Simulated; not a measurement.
**Liquid MgCl2 from DFT dynamics (102 atoms), the frame at 480 fs of a trajectory, stage 'brought to 1100 K' (instantaneous temperature 1187 K)**

Calculated values (Kohn-Sham DFT, PBE+D3(BJ), PAW (set soft_2), plane waves; cutoff 420 eV, Γ point, fermi-dirac smearing of 0.095 eV; density 1.64 g/cm³) for the frame at 480 fs of a trajectory, stage 'brought to 1100 K' (instantaneous temperature 1187 K).

Extended XYZ; positions in Å, forces in eV/Å:

```xyz
102
Lattice="14.843 0.000 0.000 0.000 14.843 0.000 0.000 0.000 14.843" Properties=species:S:1:pos:R:3:forces:R:3 pbc="T T T"
Mg 12.166 6.427 11.408 0.544 -0.021 0.760
Mg 2.633 6.009 1.735 0.122 0.336 0.721
Mg 14.689 11.572 4.872 0.491 -0.056 0.211
Mg 0.153 7.609 14.622 -0.151 -0.629 -0.138
Mg 4.033 4.227 11.563 0.443 0.204 -0.268
Mg 8.457 12.007 0.736 0.300 0.251 -0.736
Mg 8.550 12.617 10.960 0.125 0.427 1.024
Mg 9.116 2.578 0.443 -0.088 0.247 -0.736
Mg 6.654 2.942 3.398 1.062 0.393 0.340
Mg 6.965 5.887 9.057 -0.752 0.289 -0.155
Mg 9.073 7.498 5.266 -0.088 -0.042 1.040
Mg 3.520 8.496 8.853 0.313 -1.097 1.197
Mg 1.681 14.434 11.594 0.040 -0.864 0.914
Mg 14.651 11.531 13.322 -0.851 -0.130 -0.982
Mg 11.483 7.590 7.728 -0.141 0.035 0.717
Mg 5.164 14.700 5.515 -0.411 0.092 -0.607
Mg 13.205 12.900 8.453 0.490 0.414 -0.226
Mg 11.266 13.565 3.354 -0.052 0.760 -0.585
Mg 12.404 9.274 3.236 0.292 0.172 -0.430
Mg 4.807 11.526 8.975 -0.185 0.962 -0.361
Mg 1.563 4.000 8.773 -0.267 -1.558 0.535
Mg 14.498 13.870 1.207 -0.936 0.531 0.505
Mg 7.576 12.575 4.163 0.002 0.691 1.516
Mg 5.844 7.982 2.282 -0.201 0.059 0.035
Mg 13.642 1.841 10.121 0.836 -0.161 -0.128
Mg 4.748 7.759 12.532 0.688 0.222 -0.291
Mg 11.152 10.053 12.533 -0.309 1.051 0.146
Mg 11.843 1.707 13.476 0.177 -0.194 -0.672
Mg 7.419 4.816 12.671 0.200 0.522 -0.713
Mg 5.187 13.467 12.143 -1.693 -0.012 -0.310
Mg 1.262 4.422 5.313 -0.465 1.479 -0.602
Mg 0.095 7.916 8.759 -0.422 -0.043 -0.676
Mg 13.801 1.661 3.434 -0.576 0.836 0.256
Mg 4.310 11.253 4.890 1.043 -0.730 -0.115
Cl 8.072 5.820 6.881 0.457 0.288 -0.254
Cl 4.972 5.647 2.628 -0.286 0.220 -0.293
Cl 11.079 5.800 9.556 -0.531 0.109 -1.237
Cl 7.535 10.998 2.592 0.070 -0.576 -1.200
Cl 12.320 11.670 13.972 0.842 -0.246 -0.796
Cl 3.265 6.958 10.761 -0.208 0.257 -0.208
Cl 11.751 1.000 4.087 -0.550 -0.476 0.030
Cl 5.236 13.359 3.338 -0.064 -0.361 0.693
Cl 6.856 7.367 11.365 -0.139 -0.580 0.212
Cl 2.230 11.899 4.422 -1.585 0.388 -0.340
Cl 4.021 5.784 13.427 0.200 -0.740 0.853
Cl 1.783 2.744 6.639 0.785 -0.830 0.516
Cl 8.214 4.431 10.418 -0.082 -0.084 0.146
Cl 13.515 10.831 7.804 0.092 -0.745 -0.325
Cl 14.496 9.248 4.744 -0.642 0.949 -0.531
Cl 6.537 8.195 14.766 -0.856 0.113 0.252
Cl 6.961 2.114 1.162 -0.245 -0.064 0.449
Cl 8.075 7.845 3.269 -0.514 -0.071 -0.359
Cl 3.895 9.190 3.537 1.205 -0.174 -0.331
Cl 7.109 12.030 9.306 -0.077 -0.265 -0.662
Cl 7.426 14.758 5.375 1.050 -0.466 0.056
Cl 4.970 2.123 4.890 0.008 0.716 -0.506
Cl 8.868 5.174 14.366 -0.580 -0.341 0.118
Cl 1.102 12.791 14.714 0.412 -0.282 0.089
Cl 9.385 0.938 13.241 1.048 0.807 0.702
Cl 6.647 10.840 5.746 -0.449 0.769 -0.284
Cl 3.892 13.717 10.125 0.061 -0.972 -0.293
Cl 9.847 13.910 1.385 -0.818 -0.487 0.347
Cl 1.604 9.561 9.625 -1.311 -0.478 -0.345
Cl 10.187 12.375 4.885 -0.860 -0.346 0.393
Cl 6.982 14.532 11.636 2.209 0.810 -1.557
Cl 0.935 0.629 9.856 -0.044 1.208 -1.950
Cl 3.355 14.493 13.253 -0.410 0.391 -0.014
Cl 1.760 3.859 11.156 -0.220 -0.261 -0.095
Cl 9.061 11.396 13.257 0.008 -0.332 -0.099
Cl 13.521 6.894 6.814 0.167 0.372 0.935
Cl 14.088 3.799 4.275 -0.145 -0.129 -0.156
Cl 1.491 6.544 4.223 0.623 -0.883 -0.465
Cl 6.234 12.800 13.938 0.497 -1.341 2.221
Cl 13.179 12.327 2.732 1.285 0.124 0.014
Cl 14.127 0.818 12.550 -0.306 0.003 0.304
Cl 0.068 12.513 10.973 0.245 -0.250 0.861
Cl 4.692 4.281 9.227 0.194 -0.075 0.273
Cl 13.828 5.766 13.022 0.287 0.798 0.112
Cl 13.550 8.042 1.568 0.330 -0.298 -0.426
Cl 12.360 3.295 11.244 -1.025 0.016 1.234
Cl 0.691 0.471 2.797 0.894 -0.657 -0.421
Cl 3.426 13.954 6.721 0.434 -0.386 0.240
Cl 5.943 3.057 12.698 -0.725 -0.033 -0.189
Cl 11.248 3.382 0.142 0.807 -0.056 0.415
Cl 12.422 14.819 9.328 -0.651 0.081 -0.115
Cl 14.012 13.556 5.841 -0.223 0.183 0.642
Cl 9.603 9.105 7.409 0.550 -0.985 -0.520
Cl 4.702 9.927 10.573 0.107 -0.071 1.034
Cl 3.750 10.125 7.314 -0.005 1.671 -1.173
Cl 2.502 8.123 0.455 -0.413 -0.563 0.217
Cl 5.385 7.550 7.973 0.862 -0.747 -0.111
Cl 13.986 3.559 8.413 0.375 -0.187 0.393
Cl 11.410 7.682 4.556 -0.925 -0.512 0.489
Cl 12.841 8.396 9.894 0.420 0.119 0.367
Cl 10.799 11.779 10.538 -0.122 -0.275 0.079
Cl 10.902 7.795 12.946 -0.032 0.329 -0.164
Cl 0.310 9.277 12.954 -0.154 0.161 -0.176
Cl 1.183 4.473 0.936 0.080 0.279 -0.047
Cl 8.910 3.854 3.922 -1.245 -0.512 -0.549
Cl 1.602 5.905 7.685 0.236 2.037 -0.216
Cl 11.047 10.429 1.699 -0.768 -0.400 0.374
Cl 12.560 0.337 0.677 0.788 -0.100 0.161
```

Only the Γ point is sampled, in a cell whose shortest periodic width is 15 Å.

The r.m.s. force component is 0.629 eV/Å; the longest force, 2.82 eV/Å, acts on Cl65. The energy lies 58.9 meV/atom below that of the first step of this run.

Cost of the run (dynamics of 480 steps, PBE+D3(BJ), MgCl2, 102 atoms, k-mesh 1×1×1, cutoff 420 eV): 3.2 min of wall time on 1 × NVIDIA GB200 with 32 threads of Arm Neoverse V2, shared host.

[Logs are printed without paths, hosts, clocks, repeated set-up lines and the standing remarks that a program may print on its own settings, such as how far it seeks lower states.]

[Hosts, paths, dates, database ids (printed as entryN), source tags and the programs' standing remarks are cut or masked in the printed files.]
